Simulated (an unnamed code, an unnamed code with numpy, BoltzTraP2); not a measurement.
# Na3SeI (invented, antiperovskite type): band edges, effective masses and transport, part 2 of 3

Wanted: the gap, valleys, effective masses and constant-relaxation-time transport of Na3SeI (invented, antiperovskite type).

unnamed code; DFT LDA, scalar-relativistic, plane waves, PAW.

So far, gap on the ground-state mesh (eV): step 2 (a first look on a coarse mesh) 1.75; step 3 (relaxing the structure) 2.22; step 5 (tight relaxation) 2.23. The relaxed cell has a = 5.328 Å (conventional setting).

## (6) Band mesh and path

A mesh of 10×10×10 points at fixed density shows where the extrema lie and feeds the interpolation.

The input, input.yaml:

```yaml
crystal:
  lattice:
    - [5.3276423858, 0.0, 0.0]
    - [0.0, 5.3276423858, 0.0]
    - [0.0, 0.0, 5.3276423858]
  atoms:
    - { symbol: I, position: [0.0, 0.0, 0.0] }
    - { symbol: Se, position: [0.5, 0.5, 0.5] }
    - { symbol: Na, position: [0.5, 0.5, 0.0] }
    - { symbol: Na, position: [0.5, 0.0, 0.5] }
    - { symbol: Na, position: [0.0, 0.5, 0.5] }
kpoints:
  mp_grid: { grid: [6, 6, 6] }
  band_path:
    path:
      - [[0.0, 0.0, 0.0], [0.0, 0.5, 0.0], [0.5, 0.5, 0.0], [0.0, 0.0, 0.0], [0.5, 0.5, 0.5], [0.0, 0.5, 0.0]]
      - [[0.5, 0.5, 0.5], [0.5, 0.5, 0.0]]
    npoints: 8
hamiltonian:
  xc: lda
scf:
  occupations: { method: gaussian, width: 0.01 }
  n_extra_bands: 11
output:
  eigenvalues: true
  boltztrap: { nscf_kmesh: [10, 10, 10] }
checkpoint:
  read: start.run
  write: ck
  compress: false
  write_wavefunctions: false
  write_every: 100000
```

On the command line:

```sh
$ dft run input.yaml --threads 4 --pin off --max-ram 9216MiB --backend cpu --events-out ev --progress --plain --runs-dir out
```

Numbers of over 12 decimals in the logs are rounded to 6 here.

The program printed:

```text
[...]
Crystal: 5 atoms, lattice volume = 151.219 Å³
Basis set: ecut = 420 eV, 2945 PW (Γ)
Bands: 41, of which v1, the nominal top of the filled ones, is band 30 counted from 1 (29 counted from 0)
Symmetry: 48 space group operations
[...]
k-points: 20 of 216
[...]
SCF iter   3: F=-17144.208233 eV  HF=-17144.208233 eV  |F-HF|=1.46e-11  |Δ(HF+E_count)|=  3.64e-11  Δρ=1.91e-7  dr2=1.65e-11  ethr=1.00e-12  ⟨swp⟩=1.0  Hψ=1720  notcnv=0
SCF 1 converged in 3 iterations: F = -17144.208233 eV  dr2 = 1.65e-11
[...]
NSCF: frozen V_eff on 50 k-points
[...]
SCF converged after 3 iterations
Free energy (F): -17144.208233 eV
[...]
Internal energy: -17144.208233 eV  (E = F + TS)
E sigma→0 (E₀):  -17144.208233 eV
Fermi energy:    3.612839 eV
[...]
--- Band table (eV; the first three rows and the last of 20) ---
  k-point 0: bands = [... 26 lower, 1.1655, 2.5002, 2.5002, 2.5002, 4.7254, 6.7101, 6.7101, 9.6772, ... 7 higher]
  k-point 1: bands = [... 26 lower, 1.2232, 2.1580, 2.4269, 2.4269, 5.2435, 6.8480, 7.0790, 9.4727, ... 7 higher]
  k-point 2: bands = [... 26 lower, 1.3667, 1.6511, 2.2510, 2.2510, 6.2611, 7.2335, 7.7121, 9.2966, ... 7 higher]
  k-point 19: bands = [... 26 lower, 0.9787, 1.5402, 1.5402, 1.5402, 8.5169, 8.5169, 8.5169, 8.6068, ... 7 higher]
```

Run time: 2.2 s. Hardware: 4 threads of AMD EPYC 9R45, shared host; peak memory 0.53 GiB; 8 s of CPU time.

Electronic bands along the path, in eV, zero at the Fermi level of the run; v1 is the highest filled band, c1 the lowest empty one:

| point | v4 | v3 | v2 | v1 | c1 | c2 | c3 | c4 |
| --- | --- | --- | --- | --- | --- | --- | --- | --- |
| Γ | -2.45 | -1.11 | -1.11 | -1.11 | 1.11 | 3.10 | 3.10 | 6.06 |
| halfway | -2.32 | -1.73 | -1.27 | -1.27 | 2.12 | 3.40 | 3.82 | 5.75 |
| X | -2.15 | -2.15 | -1.48 | -1.48 | 3.49 | 3.91 | 3.98 | 5.06 |
| halfway | -2.11 | -1.54 | -1.45 | -1.39 | 3.10 | 3.40 | 4.70 | 5.01 |
| M | -2.08 | -1.41 | -1.29 | -1.29 | 2.70 | 2.90 | 4.52 | 4.52 |
| halfway | -2.23 | -1.77 | -1.34 | -1.21 | 2.51 | 3.69 | 4.37 | 5.05 |
| Γ | -2.45 | -1.11 | -1.11 | -1.11 | 1.11 | 3.10 | 3.10 | 6.06 |
| halfway | -2.69 | -1.49 | -1.45 | -1.45 | 3.11 | 4.24 | 4.43 | 4.43 |
| R | -2.63 | -2.07 | -2.07 | -2.07 | 4.90 | 4.90 | 4.90 | 4.99 |
| halfway | -2.41 | -1.79 | -1.49 | -1.35 | 3.54 | 3.63 | 4.47 | 4.85 |
| X | -2.15 | -2.15 | -1.48 | -1.48 | 3.49 | 3.91 | 3.98 | 5.06 |
| jump to R | -2.63 | -2.07 | -2.07 | -2.07 | 4.90 | 4.90 | 4.90 | 4.99 |
| halfway | -2.38 | -1.77 | -1.61 | -1.61 | 3.65 | 3.75 | 4.56 | 4.56 |
| M | -2.08 | -1.41 | -1.29 | -1.29 | 2.70 | 2.90 | 4.52 | 4.52 |

On this path the gap is direct, 2.23 eV, with the valence top at Γ and the conduction bottom at Γ.

## (7) Locating the extrema

An extremum need not lie on a mesh point. Small steps around each candidate give slope and curvature, and a Newton step moves towards the true extremum.

input.yaml, the sections that differ from step 6:

```yaml
kpoints:
  mp_grid: { grid: [6, 6, 6] }
output:
  eigenvalues: true
  eigenstates:
    kpoints:
      - [0.2, 0.2, -0.5]
      - [0.25, 0.2, -0.5]
      - [0.2, 0.25, -0.5]
      - [0.2, 0.2, -0.45]
      - [0.235355339, 0.235355339, -0.5]
      - [0.235355339, 0.164644661, -0.5]
      - [0.235355339, 0.2, -0.464644661]
      - [0.235355339, 0.2, -0.535355339]
      - [0.2, 0.235355339, -0.464644661]
      - [0.2, 0.235355339, -0.535355339]
      - [0.15, 0.2, -0.5]
      - [0.2, 0.15, -0.5]
      - [0.2, 0.2, -0.55]
      - [0.164644661, 0.164644661, -0.5]
      - [0.164644661, 0.235355339, -0.5]
      - [0.164644661, 0.2, -0.535355339]
      - [0.164644661, 0.2, -0.464644661]
      - [0.2, 0.164644661, -0.535355339]
      - [0.2, 0.164644661, -0.464644661]
# crystal, hamiltonian, scf, checkpoint: as in step 6
```

The program printed:

```text
[...]
Crystal: 5 atoms, lattice volume = 151.219 Å³
Basis set: ecut = 420 eV, 2945 PW (Γ)
Bands: 41, of which v1, the nominal top of the filled ones, is band 30 counted from 1 (29 counted from 0)
Symmetry: 48 space group operations
[...]
k-points: 20 of 216
[...]
SCF iter   3: F=-17144.208233 eV  HF=-17144.208233 eV  |F-HF|=1.46e-11  |Δ(HF+E_count)|=  3.64e-11  Δρ=1.91e-7  dr2=1.65e-11  ethr=1.00e-12  ⟨swp⟩=1.0  Hψ=1720  notcnv=0
SCF 1 converged in 3 iterations: F = -17144.208233 eV  dr2 = 1.65e-11
[...]
SCF converged after 3 iterations
Free energy (F): -17144.208233 eV
[...]
Internal energy: -17144.208233 eV  (E = F + TS)
E sigma→0 (E₀):  -17144.208233 eV
Fermi energy:    3.612839 eV
[...]
--- Band table (eV; the first three rows and the last of 20) ---
  k-point 0: bands = [... 26 lower, 1.1655, 2.5002, 2.5002, 2.5002, 4.7254, 6.7101, 6.7101, 9.6772, ... 7 higher]
  k-point 1: bands = [... 26 lower, 1.2232, 2.1580, 2.4269, 2.4269, 5.2435, 6.8480, 7.0790, 9.4727, ... 7 higher]
  k-point 2: bands = [... 26 lower, 1.3667, 1.6511, 2.2510, 2.2510, 6.2611, 7.2335, 7.7121, 9.2966, ... 7 higher]
  k-point 19: bands = [... 26 lower, 0.9787, 1.5402, 1.5402, 1.5402, 8.5169, 8.5169, 8.5169, 8.6068, ... 7 higher]
```

Wall time 1.1 s (4 threads); peak memory 0.54 GiB.

## (8) Locating the extrema

input.yaml, the sections that differ from step 7:

```yaml
output:
  eigenvalues: true
  eigenstates:
    kpoints:
      - [0.19389247, 0.19389247, -0.5]
      - [0.210559136, 0.19389247, -0.5]
      - [0.19389247, 0.210559136, -0.5]
      - [0.19389247, 0.19389247, -0.483333333]
      - [0.205677583, 0.205677583, -0.5]
      - [0.205677583, 0.182107357, -0.5]
      - [0.205677583, 0.19389247, -0.488214887]
      - [0.205677583, 0.19389247, -0.511785113]
      - [0.19389247, 0.205677583, -0.488214887]
      - [0.19389247, 0.205677583, -0.511785113]
      - [0.177225803, 0.19389247, -0.5]
      - [0.19389247, 0.177225803, -0.5]
      - [0.19389247, 0.19389247, -0.516666667]
      - [0.182107357, 0.182107357, -0.5]
      - [0.182107357, 0.205677583, -0.5]
      - [0.182107357, 0.19389247, -0.511785113]
      - [0.182107357, 0.19389247, -0.488214887]
      - [0.19389247, 0.182107357, -0.511785113]
      - [0.19389247, 0.182107357, -0.488214887]
# crystal, kpoints, hamiltonian, scf, checkpoint: as in step 7
```

The program printed:

```text
[...]
Crystal: 5 atoms, lattice volume = 151.219 Å³
Basis set: ecut = 420 eV, 2945 PW (Γ)
Bands: 41, of which v1, the nominal top of the filled ones, is band 30 counted from 1 (29 counted from 0)
Symmetry: 48 space group operations
[...]
k-points: 20 of 216
[...]
--- Band table (eV; the first three rows and the last of 20) ---
  k-point 0: bands = [... 26 lower, 1.1655, 2.5002, 2.5002, 2.5002, 4.7254, 6.7101, 6.7101, 9.6772, ... 7 higher]
  k-point 1: bands = [... 26 lower, 1.2232, 2.1580, 2.4269, 2.4269, 5.2435, 6.8480, 7.0790, 9.4727, ... 7 higher]
  k-point 2: bands = [... 26 lower, 1.3667, 1.6511, 2.2510, 2.2510, 6.2611, 7.2335, 7.7121, 9.2966, ... 7 higher]
  k-point 19: bands = [... 26 lower, 0.9787, 1.5402, 1.5402, 1.5402, 8.5169, 8.5169, 8.5169, 8.6068, ... 7 higher]
[key lines of the parts left out:]
SCF converged after 3 iterations
Free energy (F): -17144.208233 eV
Fermi energy:    3.612839 eV
```

Wall time 1.1 s (4 threads); peak memory 0.54 GiB.

## (9) Curvature at the band edges

Central differences along 13 directions give the curvature at each extremum. Two step lengths are used, which the caption names.

input.yaml, the sections that differ from step 8:

```yaml
output:
  eigenvalues: true
  eigenstates:
    kpoints:
      - [0.0, 0.0, 0.0]
      - [0.006783365, 0.0, 0.0]
      - [0.0, 0.006783365, 0.0]
      - [0.0, 0.0, 0.006783365]
      - [0.004796563, 0.004796563, 0.0]
      - [0.004796563, -0.004796563, 0.0]
      - [0.004796563, 0.0, 0.004796563]
      - [0.004796563, 0.0, -0.004796563]
      [... 151 more points cut here ...]
# crystal, kpoints, hamiltonian, scf, checkpoint: as in step 8
```

The program printed:

```text
[...]
Crystal: 5 atoms, lattice volume = 151.219 Å³
Basis set: ecut = 420 eV, 2945 PW (Γ)
Bands: 41, of which v1, the nominal top of the filled ones, is band 30 counted from 1 (29 counted from 0)
Symmetry: 48 space group operations
[...]
k-points: 20 of 216
[...]
SCF iter   3: F=-17144.208233 eV  HF=-17144.208233 eV  |F-HF|=1.46e-11  |Δ(HF+E_count)|=  3.64e-11  Δρ=1.91e-7  dr2=1.65e-11  ethr=1.00e-12  ⟨swp⟩=1.0  Hψ=1720  notcnv=0
SCF 1 converged in 3 iterations: F = -17144.208233 eV  dr2 = 1.65e-11
[...]
SCF converged after 3 iterations
Free energy (F): -17144.208233 eV
[...]
Internal energy: -17144.208233 eV  (E = F + TS)
E sigma→0 (E₀):  -17144.208233 eV
Fermi energy:    3.612839 eV
[...]
--- Band table (eV; the first three rows and the last of 20) ---
  k-point 0: bands = [... 26 lower, 1.1655, 2.5002, 2.5002, 2.5002, 4.7254, 6.7101, 6.7101, 9.6772, ... 7 higher]
  k-point 1: bands = [... 26 lower, 1.2232, 2.1580, 2.4269, 2.4269, 5.2435, 6.8480, 7.0790, 9.4727, ... 7 higher]
  k-point 2: bands = [... 26 lower, 1.3667, 1.6511, 2.2510, 2.2510, 6.2611, 7.2335, 7.7121, 9.2966, ... 7 higher]
  k-point 19: bands = [... 26 lower, 0.9787, 1.5402, 1.5402, 1.5402, 8.5169, 8.5169, 8.5169, 8.6068, ... 7 higher]
```

Run time: 3.4 s. Hardware: 4 threads; peak memory 0.76 GiB.

This step gave:

```yaml
gap: 2.225 eV
least_direct_gap_at_the_extrema: 2.225 eV
```

Principal masses from central differences at 0.008 and 0.03 1/Å; none where several bands meet, where no mass tensor could be fitted or where the gap at the point is too small for a parabola. Band extrema:

| band | point | k1 | k2 | k3 | valleys in the zone | degeneracy | E - E_VBM (eV) | direct gap there (eV) | m1 (m_e) | m2 (m_e) | m3 (m_e) | DOS mass of one valley (m_e) | conductivity mass (m_e) | non-parabolicity (1/eV) |
| --- | --- | --- | --- | --- | --- | --- | --- | --- | --- | --- | --- | --- | --- | --- |
| conduction | Γ | 0 | 0 | 0 | 1 | 1 | 2.225 | 2.225 | 0.238 | 0.238 | 0.238 | 0.238 | 0.238 | - |
| valence | Γ | 0 | 0 | 0 | 1 | 3 | 0 | 2.225 | - | - | - | - | - | - |
| valence | (0.19,0.19,-0.5) | 0.1949 | 0.1949 | -0.5 | 12 | 1 | -0.1921 | 4.737 | 0.812 | 7.06 | 15.7 | 4.49 | 2.09 | - |

Cartesian directions of the cell. Directional masses, by row:

| band | point | branch from the edge | offset from the edge (eV) | m along 100 (m_e) | m along 010 (m_e) | m along 001 (m_e) | m along 110 (m_e) | m along 101 (m_e) | m along 011 (m_e) | m along 111 (m_e) |
| --- | --- | --- | --- | --- | --- | --- | --- | --- | --- | --- |
| conduction | Γ | 1 | 0 | 0.238 | 0.238 | 0.238 | 0.238 | 0.238 | 0.238 | 0.238 |
| valence | Γ | 1 | 0 | 1.92 | 1.92 | 1.92 | 5.03 | 5.03 | 5.03 | 3.26 |
| valence | Γ | 2 | 0 | 1.92 | 1.92 | 1.92 | 1.92 | 1.92 | 1.92 | 3.26 |
| valence | Γ | 3 | 0 | 0.333 | 0.333 | 0.333 | 0.301 | 0.301 | 0.301 | 0.291 |
| valence | (0.19,0.19,-0.5) | 1 | 0 | 1.45 | 1.45 | 15 | 0.811 | 2.67 | 2.67 | 1.19 |

The refined gap is 2.225 eV, within a few meV of the value on the ground-state mesh. The valence top is threefold here, which spin–orbit coupling would split.

## (10) Transport from the interpolated bands

The bands are interpolated by star functions and summed on a fine mesh. With rigid bands and one relaxation time τ, the Seebeck coefficient is free of τ and the conductivities scale with it.

This step: DFT LDA, scalar-relativistic, plane waves, PAW (unnamed code with numpy post-processing).

Numbers from this step:

| Quantity | Value |
| --- | --- |
| hole density-of-states mass at 300 K | 4.93 m_e, all valleys |
| electron density-of-states mass at 300 K | 0.239 m_e, all valleys; rough where light |
| gap used | 2.225 eV |

Rigid bands, constant relaxation time; rows that the mesh does not resolve are left out; x, y and z agree. Transport, by row, the first 40 of 47 rows:

| T (K) | doping (cm^-3, + holes) | mu - E_VBM (eV) | S x (uV/K) | sigma/tau x (1/(Ω m s)) | kappa_e/tau x (W/(m K s)) | S² sigma/tau x (W/(m K² s)) | R_H, B along z (cm³/C) | Lorenz number (1e-8 V²/K²) | conductivity mass (m_e) | minority/majority carriers | mean S with tau ~ 1/DOS (uV/K) |
| --- | --- | --- | --- | --- | --- | --- | --- | --- | --- | --- | --- |
| 300 | -1.00e21 | 3.247 | -9.3 | 5.70e19 | 4.19e14 | 4.91e9 | -0.00614 | 2.45 | 0.494 | 7.90e-56 | 0.9 |
| 300 | -3.00e20 | 2.772 | -20 | 2.33e19 | 1.69e14 | 9.34e9 | -0.0207 | 2.41 | 0.362 | 2.50e-47 | -2.2 |
| 300 | -1.00e20 | 2.516 | -36.6 | 9.26e18 | 6.62e13 | 1.24e10 | -0.0625 | 2.38 | 0.304 | 1.50e-42 | -19.1 |
| 300 | -3.00e19 | 2.361 | -75 | 3.12e18 | 2.10e13 | 1.76e10 | -0.208 | 2.24 | 0.271 | 2.00e-39 | -47.7 |
| 300 | -1.00e19 | 2.285 | -133.7 | 1.10e18 | 6.75e12 | 1.97e10 | -0.624 | 2.05 | 0.256 | 1.10e-37 | -90.4 |
| 300 | -3.00e18 | 2.235 | -221 | 3.38e17 | 1.94e12 | 1.65e10 | -2.08 | 1.92 | 0.25 | 2.60e-36 | -172.6 |
| 300 | -1.00e18 | 2.2 | -310.3 | 1.13e17 | 6.35e11 | 1.09e10 | -6.25 | 1.87 | 0.249 | 3.00e-35 | -258.9 |
| 300 | -1.00e17 | 2.138 | -506.2 | 1.14e16 | 6.29e10 | 2.91e9 | -62.5 | 1.84 | 0.248 | 3.30e-33 | -453 |
| 300 | 1.00e17 | 0.2047 | 910.6 | 1.20e15 | 7.03e9 | 9.99e8 | 84.6 | 1.95 | 2.34 | 3.30e-33 | 848.6 |
| 300 | 1.00e18 | 0.1451 | 712.2 | 1.20e16 | 7.03e10 | 6.11e9 | 8.46 | 1.95 | 2.34 | 3.30e-35 | 650.3 |
| 300 | 3.00e18 | 0.1167 | 617.6 | 3.61e16 | 2.11e11 | 1.38e10 | 2.82 | 1.95 | 2.34 | 3.70e-36 | 555.7 |
| 300 | 1.00e19 | 0.0853 | 514.1 | 1.20e17 | 7.03e11 | 3.18e10 | 0.845 | 1.95 | 2.34 | 3.30e-37 | 452.3 |
| 300 | 3.00e19 | 0.0564 | 420.1 | 3.61e17 | 2.11e12 | 6.37e10 | 0.281 | 1.95 | 2.34 | 3.60e-38 | 358.7 |
| 300 | 1.00e20 | 0.0233 | 318.6 | 1.20e18 | 7.08e12 | 1.22e11 | 0.0836 | 1.97 | 2.35 | 3.00e-39 | 258.5 |
| 300 | 3.00e20 | -0.0106 | 230.1 | 3.57e18 | 2.15e13 | 1.89e11 | 0.0272 | 2.01 | 2.37 | 2.70e-40 | 172.5 |
| 300 | 1.00e21 | -0.0589 | 144.6 | 1.16e19 | 7.36e13 | 2.43e11 | 0.00759 | 2.11 | 2.43 | 1.20e-41 | 89.7 |
| 600 | -1.00e21 | 3.242 | -19.3 | 5.67e19 | 8.17e14 | 2.11e10 | -0.00614 | 2.4 | 0.497 | 5.70e-28 | 1.8 |
| 600 | -3.00e20 | 2.766 | -39.2 | 2.31e19 | 3.28e14 | 3.54e10 | -0.0208 | 2.37 | 0.366 | 1.90e-23 | -10.7 |
| 600 | -1.00e20 | 2.507 | -71.8 | 9.11e18 | 1.23e14 | 4.70e10 | -0.0626 | 2.24 | 0.309 | 8.50e-21 | -39.5 |
| 600 | -3.00e19 | 2.343 | -134.4 | 3.02e18 | 3.70e13 | 5.46e10 | -0.209 | 2.04 | 0.28 | 6.70e-19 | -92.9 |
| 600 | -1.00e19 | 2.251 | -212.3 | 1.05e18 | 1.21e13 | 4.72e10 | -0.627 | 1.92 | 0.269 | 1.20e-17 | -162.3 |
| 600 | -3.00e18 | 2.176 | -309.2 | 3.19e17 | 3.56e12 | 3.05e10 | -2.09 | 1.86 | 0.265 | 1.70e-16 | -255.8 |
| 600 | -1.00e18 | 2.115 | -401.9 | 1.07e17 | 1.18e12 | 1.73e10 | -6.27 | 1.84 | 0.264 | 1.70e-15 | -347.3 |
| 600 | -1.00e17 | 1.994 | -599.4 | 1.07e16 | 1.18e11 | 3.85e9 | -62.7 | 1.84 | 0.263 | 1.70e-13 | -544.3 |
| 600 | 1.00e17 | 0.4744 | 1011 | 1.05e15 | 1.04e10 | 1.08e9 | 69.7 | 1.65 | 2.67 | 1.70e-13 | 943.3 |
| 600 | 1.00e18 | 0.3553 | 812.4 | 1.05e16 | 1.04e11 | 6.95e9 | 6.97 | 1.65 | 2.67 | 1.70e-15 | 744.9 |
| 600 | 3.00e18 | 0.2985 | 717.7 | 3.16e16 | 3.13e11 | 1.63e10 | 2.32 | 1.65 | 2.68 | 1.90e-16 | 650.2 |
| 600 | 1.00e19 | 0.2361 | 614 | 1.05e17 | 1.04e12 | 3.97e10 | 0.696 | 1.65 | 2.68 | 1.70e-17 | 546.6 |
| 600 | 3.00e19 | 0.179 | 519.6 | 3.16e17 | 3.12e12 | 8.52e10 | 0.232 | 1.65 | 2.68 | 1.90e-18 | 452.2 |
| 600 | 1.00e20 | 0.1157 | 416.5 | 1.05e18 | 1.04e13 | 1.82e11 | 0.0691 | 1.65 | 2.69 | 1.70e-19 | 349.5 |
| 600 | 3.00e20 | 0.0559 | 323.8 | 3.12e18 | 3.09e13 | 3.27e11 | 0.0226 | 1.65 | 2.71 | 1.80e-20 | 257.6 |
| 600 | 1.00e21 | -0.016 | 226.4 | 1.01e19 | 1.00e14 | 5.18e11 | 0.00638 | 1.65 | 2.79 | 1.30e-21 | 162.7 |
| 900 | -3.00e20 | 2.756 | -58.3 | 2.28e19 | 4.69e14 | 7.73e10 | -0.0209 | 2.29 | 0.371 | 2.50e-15 | -19.5 |
| 900 | -1.00e20 | 2.49 | -103.8 | 8.88e18 | 1.70e14 | 9.56e10 | -0.0629 | 2.13 | 0.318 | 2.30e-13 | -60.7 |
| 900 | -3.00e19 | 2.313 | -179.6 | 2.90e18 | 5.10e13 | 9.35e10 | -0.21 | 1.96 | 0.292 | 7.70e-12 | -130.4 |
| 900 | -1.00e19 | 2.2 | -264.1 | 9.96e17 | 1.68e13 | 6.95e10 | -0.63 | 1.88 | 0.283 | 9.90e-11 | -210.6 |
| 900 | -3.00e18 | 2.096 | -364 | 3.02e17 | 5.02e12 | 4.00e10 | -2.1 | 1.85 | 0.28 | 1.30e-9 | -308.6 |
| 900 | -1.00e18 | 2.008 | -457.5 | 1.01e17 | 1.67e12 | 2.12e10 | -6.3 | 1.84 | 0.279 | 1.20e-8 | -401.5 |
| 900 | -1.00e17 | 1.828 | -655.4 | 1.01e16 | 1.67e11 | 4.35e9 | -63 | 1.83 | 0.278 | 1.20e-6 | -599.2 |
| 900 | 1.00e17 | 0.7699 | 1060 | 9.00e14 | 1.09e10 | 1.01e9 | 59.2 | 1.34 | 3.13 | 1.20e-6 | 1002 |

Mean of the diagonal. The Seebeck coefficient by p-type doping:

| p-type doping (cm^-3) | 300 K (μV/K) | 600 K (μV/K) | 900 K (μV/K) |
| --- | --- | --- | --- |
| 1.0e17 | 911 | 1011 | 1060 |
| 1.0e18 | 712 | 812 | 861 |
| 3.0e18 | 618 | 718 | 766 |
| 1.0e19 | 514 | 614 | 663 |
| 3.0e19 | 420 | 520 | 568 |
| 1.0e20 | 319 | 416 | 465 |
| 3.0e20 | 230 | 324 | 371 |
| 1.0e21 | 145 | 226 | 269 |

The density of states has structure finer than the step of the table below, so its rows give means over 0.1 eV, whole bins alone (the curve runs from -1.5 to 3.72 eV). Peaks (eV: height): -1.22: 8.18, -0.50: 9.44, -0.30: 15.7, -0.20: 18.3.

Density of states against energy, zero at the valence-band maximum; means over each step:

| energy (eV) | density of states (states/eV/cell) |
| --- | --- |
| -1.4 | 4.35 |
| -1.3 | 6.08 |
| -1.2 | 6.22 |
| -1.1 | 5.06 |
| -1.0 | 3.11 |
| -0.9 | 0.805 |
| -0.8 | 1.79 |
| -0.7 | 3.74 |
| -0.6 | 5.93 |
| -0.5 | 7.98 |
| -0.4 | 8.93 |
| -0.3 | 13.1 |
| -0.2 | 12.1 |
| -0.1 | 4.65 |
| 0.0 | 0.866 |
| 0.1 | 0 |
| 0.2 | 0 |
| 0.3 | 0 |
| 0.4 | 0 |
| 0.5 | 0 |
| 0.6 | 0 |
| 0.7 | 0 |
| 0.8 | 0 |
| 0.9 | 0 |
| 1.0 | 0 |
| 1.1 | 0 |
| 1.2 | 0 |
| 1.3 | 0 |
| 1.4 | 0 |
| 1.5 | 0 |
| 1.6 | 0 |
| 1.7 | 0 |
| 1.8 | 0 |
| 1.9 | 0 |
| 2.0 | 0 |
| 2.1 | 0 |
| 2.2 | 0.00360 |
| 2.3 | 0.0327 |
| 2.4 | 0.0603 |
| 2.5 | 0.0831 |
| 2.6 | 0.106 |
| 2.7 | 0.133 |
| 2.8 | 0.154 |
| 2.9 | 0.188 |
| 3.0 | 0.221 |
| 3.1 | 0.254 |
| 3.2 | 0.284 |
| 3.3 | 0.332 |
| 3.4 | 0.385 |
| 3.5 | 0.450 |
| 3.6 | 0.539 |

Settings: bands on 10×10×10 points, 416 star functions (5 a point), sums on 70×70×70; no shift of the gap.

The thermal density-of-states mass of electrons, 0.24 mₑ, agrees with 0.24 mₑ from the curvature and the valley count.

[end of part 2 of 3]

[Launcher and loader lines and one remark on files are left out of these logs.]

[Logs are printed without paths, hosts, clocks, repeated set-up lines and the standing remarks that a program may print on its own settings, such as how far it seeks lower states.]

[Hosts, paths, dates, database ids (printed as entryN), source tags and the programs' standing remarks are cut or masked in the printed files.]
